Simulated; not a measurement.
# Simulated STM of Al(310), part 2 of 3

What would an STM show on Al(310) at several biases?

Plane-wave DFT, PBE, built-in PAW (the session's first sound run).

So far, work function, upper face (eV): step 2 (relaxing the slab) 4.19.

### 3. Band densities for the images

This step: plane-wave DFT, PBE, built-in PAW; Tersoff-Hamann images.

In the Tersoff-Hamann model the current follows the density of the states between the Fermi level and the bias, at the tip's place. That density is a faint tail, so the mesh is dense, empty bands are added and converged tightly, and narrow windows give the spectrum.

Input file input.yaml:

```yaml
crystal:
  lattice:
    - [4.05, 0.0, 0.0]
    - [0.0, 6.40361226, 0.0]
    - [0.0, 0.0, 25.9650571666]
  atoms:
    - { symbol: Al, position: [0.5, 0.9, 0.3273630382] }
    - { symbol: Al, position: [0.0, 0.2, 0.3520254613] }
    - { symbol: Al, position: [0.5, 0.5, 0.3766878844] }
    - { symbol: Al, position: [0.0, 0.8, 0.4013503075] }
    - { symbol: Al, position: [0.5, 0.1, 0.4260127306] }
    - { symbol: Al, position: [0.0, 0.3996573286, 0.4508222581] }
    - { symbol: Al, position: [0.5, 0.6934692407, 0.4761039973] }
    - { symbol: Al, position: [0.0, -0.0084895907, 0.499944811] }
    - { symbol: Al, position: [0.5, 0.2894307994, 0.5252473051] }
    - { symbol: Al, position: [0.0, 0.5818850583, 0.551564047] }
    - { symbol: Al, position: [0.5, 0.8790600272, 0.5734263914] }
    - { symbol: Al, position: [0.0, 0.1833982896, 0.5986790086] }
    - { symbol: Al, position: [0.5, 0.4800118821, 0.628350758] }
    - { symbol: Al, position: [0.0, 0.7829559488, 0.6497912143] }
    - { symbol: Al, position: [0.5, 0.0707931264, 0.6679095521] }
kpoints:
  mp_grid: { grid: [16, 10, 1] }
hamiltonian:
  xc: pbe
scf:
  occupations: { method: fermi_dirac, width: 0.05 }
  convergence: { dr2_threshold: 1.0e-09 }
  n_extra_bands: 30
efield:
  axis: 3
  dipole_correction: true
  ramp_position: 0.97
  ramp_width: 0.06
output:
  band_densities:
    - { e_range: [-0.3, 0] }
    - { e_range: [-1.0, 0] }
    - { e_range: [-2.0, 0] }
    - { e_range: [0, 0.3] }
    - { e_range: [0, 1.0] }
    - { e_range: [0, 2.0] }
    - { e_range: [-2.0, -1.8] }
    - { e_range: [-1.8, -1.6] }
    - { e_range: [-1.6, -1.4] }
    - { e_range: [-1.4, -1.2] }
    - { e_range: [-1.2, -1.0] }
    - { e_range: [-1.0, -0.8] }
    - { e_range: [-0.8, -0.6] }
    - { e_range: [-0.6, -0.4] }
    - { e_range: [-0.4, -0.2] }
    - { e_range: [-0.2, 0.0] }
    - { e_range: [0.0, 0.2] }
    - { e_range: [0.2, 0.4] }
    - { e_range: [0.4, 0.6] }
    - { e_range: [0.6, 0.8] }
    - { e_range: [0.8, 1.0] }
    - { e_range: [1.0, 1.2] }
    - { e_range: [1.2, 1.4] }
    - { e_range: [1.4, 1.6] }
    - { e_range: [1.6, 1.8] }
    - { e_range: [1.8, 2.0] }
  band_residual_tolerance: 0.0001
  dos: { projected: true, e_range: [-5, 4] }
  write_potential: true
  write_density: true
  volumetric_format: npy
```

On the command line:

```bash
> dft run input.yaml --threads 2 --pin off --max-ram 3072MiB --backend cpu --events-out ev --progress --plain --runs-dir out
```

Numbers of over 12 decimals in the logs are rounded to 6 here.

The log of the run:

```text
[...]
Crystal: 15 atoms, lattice volume = 673.394 Å³
Basis set: ecut = 420 eV, 13203 PW (Γ)
Bands: 53, of which v1, the nominal top of the filled ones, is band 23 counted from 1 (22 counted from 0)
Symmetry: 2 space group operations
[...]
k-points: 54 of 160 (time reversal used)
[...]
SCF iter   1: F=—  HF=-8059.211540 eV  |F-HF|=—  |Δ(HF+E_count)|=         —  Δρ=9.21e-4  dr2=1.13e-2  ethr=1.77e-3  p=-0.004 e·Å  D=-1.06e-3 V/Å  ΔV_dip=0.03 eV  dr2_dipole=3.66e-4  V_vac-E_F(+/−)=4.09/4.07 eV  ⟨swp⟩=8.1  Hψ=15317  notcnv=0  defer=784
[...]
SCF iter   7: F=-8059.212352 eV  HF=-8059.212352 eV  |F-HF|=7.36e-10  |Δ(HF+E_count)|=   1.12e-8  Δρ=2.17e-7  dr2=5.95e-10  ethr=2.22e-12  p=-0.000 e·Å  D=-2.39e-5 V/Å  ΔV_dip=0.00 eV  dr2_dipole=3.99e-12  V_vac-E_F(+/−)=4.18/4.18 eV  ⟨swp⟩=28.4  Hψ=27008  notcnv=0
SCF 1 converged in 7 iterations: F = -8059.212352 eV  dr2 = 5.95e-10
[...]
WARN: The output density's exchange-correlation potential varies sharply where the density is thin. Do not read a vacuum level from v_tot or v_xc, or from such a field of the output density. On a cell that repeats whose density bears no net charge and no dipole along the vacuum's axis use v_es (v_loc + v_h of the components); under efield.dipole_correction with no amplitude use v_es + v_field, which holds any externa [...]
SCF converged after 7 iterations
Free energy (F): -8059.212352 eV
[...]
Internal energy: -8059.156240 eV  (E = F + TS)
E sigma→0 (E₀):  -8059.184296 eV
Entropy (-TS):   -0.056112 eV (-3.741 meV/atom)
Fermi energy:    0.331050 eV
Dipole field:    D = -0.000022 V/Å  (p = -0.000084 e·Å, saw-weighted, corrected)
Work function:   Φ+ = 4.1787 eV   Φ− = 4.1781 eV
[...]
--- Band table (eV; the first three rows and the last of 54) ---
  k-point 0: bands = [... 19 lower, 0.2085, 0.2533, 1.1064, 1.1332, 1.2663, 1.7528, 1.7875, 2.0961, ... 26 higher]
  k-point 1: bands = [... 19 lower, 0.2090, 0.4786, 0.5272, 1.2861, 1.3755, 1.7238, 1.8068, 2.0430, ... 26 higher]
  k-point 2: bands = [... 19 lower, 0.2991, 0.3744, 0.7449, 0.8647, 1.1178, 1.2745, 1.4308, 1.8511, ... 26 higher]
  k-point 53: bands = [... 19 lower, -0.5224, -0.3440, -0.2237, -0.1748, 0.0932, 0.3232, 0.6161, 0.7309, ... 26 higher]
--- Band densities, each state counted as filled ---
  window                                       electrons  max residual (eV)  cut levels
  e_range: [-0.3, 0]                            1.887500             5.5e-6           0
  e_range: [-1, 0]                              6.162500             5.5e-6           0
  e_range: [-2, 0]                             12.887500             5.5e-6           0
  e_range: [0, 0.3]                             2.037500             3.8e-5           0
  e_range: [0, 1]                               7.225000             4.0e-5           0
  e_range: [0, 2]                              14.625000             4.0e-5           0
  e_range: [-2, -1.8]                           1.325000             3.8e-6           0
  e_range: [-1.8, -1.6]                         1.137500             3.3e-6           0
  e_range: [-1.6, -1.4]                         1.112500             4.4e-6           0
  e_range: [-1.4, -1.2]                         1.700000             4.9e-6           0
  e_range: [-1.2, -1]                           1.450000             5.0e-6           0
  e_range: [-1, -0.8]                           1.150000             4.1e-6           0
  e_range: [-0.8, -0.6]                         1.162500             3.7e-6           0
  e_range: [-0.6, -0.4]                         1.300000             4.4e-6           0
  e_range: [-0.4, -0.2]                         1.350000             5.2e-6           0
  e_range: [-0.2, 0]                            1.200000             5.5e-6           0
  e_range: [0, 0.2]                             1.487500             3.8e-5           0
  e_range: [0.2, 0.4]                           1.250000             3.4e-5           0
  e_range: [0.4, 0.6]                           1.737500             4.0e-5           0
  e_range: [0.6, 0.8]                           1.400000             3.4e-5           0
  e_range: [0.8, 1]                             1.350000             3.5e-5           0
  e_range: [1, 1.2]                             1.425000             3.3e-5           0
  e_range: [1.2, 1.4]                           1.287500             3.5e-5           0
  e_range: [1.4, 1.6]                           1.312500             3.5e-5           0
  e_range: [1.6, 1.8]                           1.812500             2.9e-5           0
  e_range: [1.8, 2]                             1.562500             3.2e-5           0
```

Elapsed: 4.9 min, on 2 threads of Arm Neoverse N1, shared host; peak memory 2.2 GiB; 9.7 min of CPU time.

This step gave:

```
energy at zero smearing   : -8059.1843 eV
work function, upper face : 4.179 eV
dipole along the normal   : -8.37e-5 e·Å
decay constant at -0.3 V  : 1.211 Å⁻¹
decay constant at -1 V    : 1.222 Å⁻¹
decay constant at -2 V    : 1.231 Å⁻¹
decay constant at +0.3 V  : 1.141 Å⁻¹
decay constant at +1 V    : 1.054 Å⁻¹
decay constant at +2 V    : 0.9345 Å⁻¹
```

Tip height over the top atom over a1 and a2. Constant current at the density 2.359e-03 e/Å^3, sample bias +2 V.

Ten even steps from '0' (1.86 Å) to '9' (2.94 Å):
```
666677778889999999998887777666
666666777788888888888777766666
666666667777777777777776666666
666666666666666666666666666666
555555555555555555555555555555
555555544444433333444444555555
555544444333322222333344444555
444444333322222122222333344444
333333332222111111122223333333
333222222211111111111222222233
222221111111111111111111112222
111111111111111111111111111111
000000111112222222221111100000
000001112222333333322221110000
000111223344444444444332211100
111223344555566666555544332211
223344556666777777766665544332
444455667778888888887776655444
455566777888999999988877766555
555667788899999999999888776655
666677788999999999999988777666
666677788999999999999988777666
666677788899999999999888777666
```
Columns: a1 from 0 to 0.967; rows upwards: a2 from 0 to 0.978.

Tip height over the top atom over a1 and a2. Constant current at the density 1.481e-04 e/Å^3, sample bias +2 V.

Ten even steps from '_' (3.69 Å) to '@' (4.25 Å):
```
##########%%%%%%%%%%@@@@@@@@@@@@@@@@@@@@@@%%%%%%%%%%########
##############%%%%%%%%%%%%%%@@@@@@%%%%%%%%%%%%%%############
******##################%%%%%%%%%%%%%%##################****
************************##############**********************
++++++++++++++++++++++++++++++++++++++++++++++++++++++++++++
============================================================
------------------------------------------------------------
------::::::::::::::::::::::::::::::::::::::::::::::::::----
::::::::..............................................::::::
............______________________________________..........
____________________________________________________________
____________________________________________________________
________________________..............______________________
____________..........::::::::::::::::::..........__________
..........::::::::--------------------------::::::::........
::::::::--------========++++++++++++++========--------::::::
------========++++++**********************++++++========----
==++++++++++******##########################******++++++++++
++**********########%%%%%%%%%%%%%%%%%%%%%%########**********
******########%%%%%%%%@@@@@@@@@@@@@@@@@@%%%%%%%%########****
##########%%%%%%%%@@@@@@@@@@@@@@@@@@@@@@@@@@%%%%%%%%########
########%%%%%%%%@@@@@@@@@@@@@@@@@@@@@@@@@@@@@@%%%%%%%%######
########%%%%%%%%%%@@@@@@@@@@@@@@@@@@@@@@@@@@%%%%%%%%%%######
```
Columns: a1 from 0 to 0.967; rows upwards: a2 from 0 to 0.978.

Tip height over the top atom over a1 and a2. Constant current at the density 4.495e-06 e/Å^3, sample bias -0.3 V.

Values in Å, 12 rows by 16 columns, each cell a mean:
```
4.07 4.09 4.12 4.16 4.20 4.23 4.26 4.27 4.27 4.26 4.24 4.21 4.18 4.14 4.10 4.08
4.00 4.01 4.03 4.06 4.08 4.11 4.13 4.14 4.14 4.14 4.12 4.10 4.07 4.04 4.02 4.00
3.88 3.89 3.90 3.91 3.92 3.94 3.95 3.96 3.96 3.95 3.94 3.93 3.92 3.90 3.89 3.88
3.74 3.74 3.74 3.74 3.74 3.74 3.74 3.74 3.74 3.74 3.74 3.74 3.74 3.74 3.74 3.74
3.58 3.58 3.58 3.58 3.58 3.58 3.58 3.58 3.58 3.58 3.58 3.58 3.58 3.58 3.58 3.58
3.45 3.45 3.47 3.49 3.51 3.53 3.55 3.56 3.56 3.56 3.54 3.52 3.50 3.48 3.46 3.45
3.46 3.48 3.52 3.57 3.62 3.66 3.69 3.71 3.72 3.71 3.68 3.64 3.60 3.54 3.50 3.47
3.64 3.66 3.71 3.77 3.83 3.88 3.92 3.94 3.95 3.93 3.90 3.86 3.81 3.75 3.69 3.65
3.84 3.87 3.92 3.98 4.04 4.08 4.12 4.14 4.14 4.13 4.10 4.06 4.01 3.95 3.89 3.85
4.00 4.02 4.07 4.12 4.17 4.22 4.25 4.27 4.28 4.26 4.24 4.20 4.15 4.10 4.04 4.01
4.08 4.10 4.14 4.19 4.24 4.28 4.31 4.33 4.34 4.33 4.30 4.27 4.22 4.17 4.12 4.09
4.10 4.12 4.15 4.20 4.24 4.28 4.31 4.32 4.33 4.32 4.29 4.26 4.22 4.18 4.13 4.10
```
Columns: a1 from 0 to 0.967; rows upwards: a2 from 0 to 0.978.

Tip height over the top atom over a1 and a2. Constant current at the density 4.731e-04 e/Å^3, sample bias -1 V.

Ten even steps from '0' (1.73 Å) to '9' (2.94 Å):
```
777777888899999999999888877777
677777788888889998888888777777
666677777778888888887777777666
666666666677777777777666666666
666666666655555555555666666666
555555555544444444444555555555
555444444433333333333444444455
444444333332222222223333344444
333333322222211111222222333333
222222222211111111111222222222
111111111111111111111111111111
000001111111111111111111110000
000000011111122222111111000000
000000111222233333222211100000
000111223334444444443332211100
112223344555556665555544332221
333344556666777777766665544333
444555667778888888887776655544
555566777888899999888877766555
666677788899999999999888777666
666777888999999999999988877766
667777888999999999999988877776
777777888999999999999988877777
```
Columns: a1 from 0 to 0.967; rows upwards: a2 from 0 to 0.978.

Density over a1 and a2. Constant height 4 Å over the top atom, sample bias -0.3 V.

Ten even steps from '_' (0.13 × 1e-5 e/Å³) to '@' (1.10 × 1e-5 e/Å³):
```
========++++++****######%%%%%%%%%%%%%%######****++++++======
============++++++******##############******++++++==========
----------========++++++++++++++++++++++++++========--------
::::----------------======================----------------::
::::::::::::::::::::----------------------::::::::::::::::::
................::::::::::::::::::::::::::::::..............
............................................................
____________________________________________________________
____________________________________________________________
____________________________________________________________
____________________________________________________________
____________________________________________________________
________________________..............______________________
______________..................................____________
______..........::::::::::::::::::::::::::::::..........____
..........::::::::--------==========--------::::::::........
::::::::::------======++++++++++++++++++======------::::::::
::::--------====++++******##########******++++====--------::
--------====++++****####%%%%%%%%%%%%%%####****++++====------
==========++++**####%%%%%%@@@@@@@@@@%%%%%%####**++++========
========++++****##%%%%@@@@@@@@@@@@@@@@@@%%%%##****++++======
======++++++****####%%%%@@@@@@@@@@@@@@%%%%####****++++++====
========++++****######%%%%%%@@@@@@%%%%%%######****++++======
```
Columns: a1 from 0 to 0.967; rows upwards: a2 from 0 to 0.978.

Table of local density of states 4 A over the top atom by energy, zero at the Fermi level; values in e/(Å³ eV):

```csv
energy (eV),mean over the cell,over Al (atom 15)
-1.90,5.1e-6,1.0e-5
-1.70,5.9e-6,1.0e-5
-1.50,9.8e-6,1.7e-5
-1.30,3.3e-5,6.7e-5
-1.10,1.7e-5,3.4e-5
-0.90,1.4e-5,2.9e-5
-0.70,9.4e-6,2.1e-5
-0.50,1.5e-5,3.5e-5
-0.30,1.5e-5,3.5e-5
-0.10,1.2e-5,2.9e-5
0.10,2.4e-5,6.1e-5
0.30,2.7e-5,5.8e-5
0.50,5.7e-5,1.3e-4
0.70,4.8e-5,1.1e-4
0.90,3.8e-5,8.1e-5
1.10,6.3e-5,1.1e-4
1.30,1.3e-4,2.1e-4
1.50,1.1e-4,1.6e-4
1.70,8.9e-5,1.1e-4
1.90,1.5e-4,2.1e-4
```

States from -1 to 0 eV. The planar mean of the window's density by height over the top atom:

```csv
height over the top atom (Å),planar mean of the window's density (e/Å³)
1.50,0.00432
1.75,0.00257
2.00,0.00149
2.25,8.4e-4
2.50,4.7e-4
2.75,2.6e-4
3.00,1.5e-4
3.25,8.0e-5
3.50,4.4e-5
3.75,2.4e-5
4.00,1.3e-5
4.25,7.0e-6
4.50,3.8e-6
4.75,2.0e-6
5.00,1.1e-6
5.25,6.0e-7
5.50,3.2e-7
5.75,1.7e-7
6.00,9.4e-8
6.25,5.1e-8
6.50,2.8e-8
6.75,1.5e-8
7.00,8.1e-9
```

Projected DOS per atom over height of the atomic layer and energy from the Fermi level. Layers: Al Al Al Al Al Al Al Al Al Al Al Al Al Al Al from below.

Values in states/eV, 22 rows by 15 columns, each cell a mean:
```
0.718 0.540 0.476 0.533 0.490 0.462 0.458 0.455 0.455 0.480 0.490 0.526 0.496 0.542 0.627
0.601 0.521 0.479 0.487 0.461 0.450 0.451 0.503 0.458 0.459 0.462 0.498 0.508 0.507 0.530
0.585 0.500 0.466 0.441 0.448 0.487 0.405 0.416 0.403 0.495 0.444 0.459 0.498 0.479 0.547
0.659 0.515 0.456 0.374 0.432 0.414 0.348 0.417 0.372 0.406 0.425 0.361 0.472 0.488 0.629
0.748 0.585 0.490 0.429 0.526 0.445 0.451 0.372 0.463 0.453 0.510 0.405 0.518 0.588 0.677
0.571 0.540 0.453 0.432 0.459 0.458 0.414 0.437 0.416 0.455 0.466 0.432 0.467 0.565 0.514
0.644 0.476 0.429 0.427 0.313 0.345 0.390 0.349 0.384 0.349 0.327 0.419 0.454 0.491 0.577
0.534 0.473 0.438 0.392 0.382 0.370 0.414 0.373 0.413 0.366 0.367 0.406 0.448 0.459 0.519
0.775 0.559 0.491 0.449 0.373 0.458 0.425 0.439 0.439 0.449 0.380 0.457 0.518 0.523 0.740
0.627 0.467 0.430 0.355 0.344 0.357 0.390 0.400 0.402 0.363 0.346 0.357 0.454 0.444 0.592
0.504 0.433 0.427 0.338 0.349 0.337 0.365 0.352 0.369 0.342 0.344 0.334 0.448 0.421 0.487
0.565 0.507 0.451 0.333 0.359 0.371 0.368 0.361 0.368 0.377 0.356 0.333 0.440 0.509 0.546
0.689 0.567 0.438 0.411 0.378 0.372 0.335 0.470 0.337 0.377 0.372 0.401 0.445 0.571 0.650
0.585 0.503 0.443 0.381 0.388 0.335 0.348 0.393 0.349 0.335 0.382 0.366 0.453 0.505 0.533
0.471 0.480 0.472 0.366 0.349 0.373 0.366 0.346 0.372 0.368 0.353 0.362 0.475 0.471 0.468
0.407 0.395 0.397 0.336 0.341 0.339 0.342 0.321 0.345 0.341 0.341 0.337 0.405 0.396 0.403
0.426 0.438 0.459 0.398 0.396 0.387 0.401 0.372 0.406 0.397 0.400 0.396 0.448 0.445 0.433
0.418 0.440 0.403 0.366 0.328 0.337 0.366 0.372 0.357 0.345 0.336 0.363 0.404 0.443 0.407
0.359 0.368 0.384 0.353 0.317 0.349 0.349 0.316 0.349 0.353 0.323 0.351 0.391 0.375 0.351
0.286 0.300 0.335 0.307 0.272 0.320 0.320 0.306 0.323 0.323 0.267 0.308 0.334 0.297 0.291
0.267 0.292 0.364 0.315 0.291 0.305 0.326 0.293 0.325 0.308 0.285 0.321 0.354 0.292 0.273
0.232 0.267 0.291 0.321 0.284 0.306 0.296 0.312 0.297 0.304 0.284 0.319 0.287 0.267 0.238
```
Columns: height of the atomic layer (Å) from 8.5 to 17.3 (not evenly spaced); rows upwards: energy from the Fermi level (eV) from -4.97 to 3.92.

Band density in the cb plane at fractional x = 0.500, with atoms of Al within 0.2 Å of it.

Values in units of 1e-2 Å⁻³, 9 rows by 16 columns, each cell a mean:
```
0.3 1.0 0.3 0.8 0.7 0.9 0.6 0.7 0.5 0.8 0.8 0.7 0.5 0.1 0.0 0.0
0.2 1.0 0.6 0.6 0.5 0.8 0.7 0.7 0.5 0.6 0.5 0.4 0.2 0.0 0.0 0.0
0.1 0.5 0.8 0.6 0.6 0.6 0.3 0.7 0.7 0.7 0.6 0.4 0.1 0.0 0.0 0.0
0.0 0.2 0.6 0.6 0.9 0.7 0.6 0.6 0.4 0.7 0.9 0.6 0.1 0.0 0.0 0.0
0.0 0.1 0.7 0.3 0.7 0.5 0.7 0.7 0.6 0.7 0.4 0.6 0.1 0.0 0.0 0.0
0.0 0.1 0.6 0.8 0.7 0.4 0.7 0.5 0.7 0.8 0.6 0.5 0.1 0.0 0.0 0.0
0.0 0.1 0.4 0.6 0.7 0.7 0.7 0.3 0.7 0.6 0.7 0.8 0.4 0.1 0.0 0.0
0.1 0.2 0.4 0.6 0.5 0.6 0.7 0.8 0.7 0.5 0.6 0.8 0.8 0.1 0.0 0.0
0.1 0.7 0.6 0.8 0.6 0.7 0.5 0.7 0.8 0.8 0.7 0.5 0.9 0.1 0.0 0.0
```
Columns run along c (16.0 Å, from fractional 0.24 to 0.86 of the cell), rows up along b (6.4 Å). Atoms in or near the plane, at fractional coordinates: Al at (0.33, 0.90), Al at (0.38, 0.50), Al at (0.43, 0.10), Al at (0.48, 0.69), Al at (0.53, 0.29), Al at (0.57, 0.88), Al at (0.63, 0.48), Al at (0.67, 0.07).

(Part 2 of 3 ends here.)

[Logs are printed without paths, hosts, clocks, repeated set-up lines and the standing remarks that a program may print on its own settings, such as how far it seeks lower states.]

[Hosts, paths, dates, database ids (printed as entryN), source tags and the programs' standing remarks are cut or masked in the printed files.]
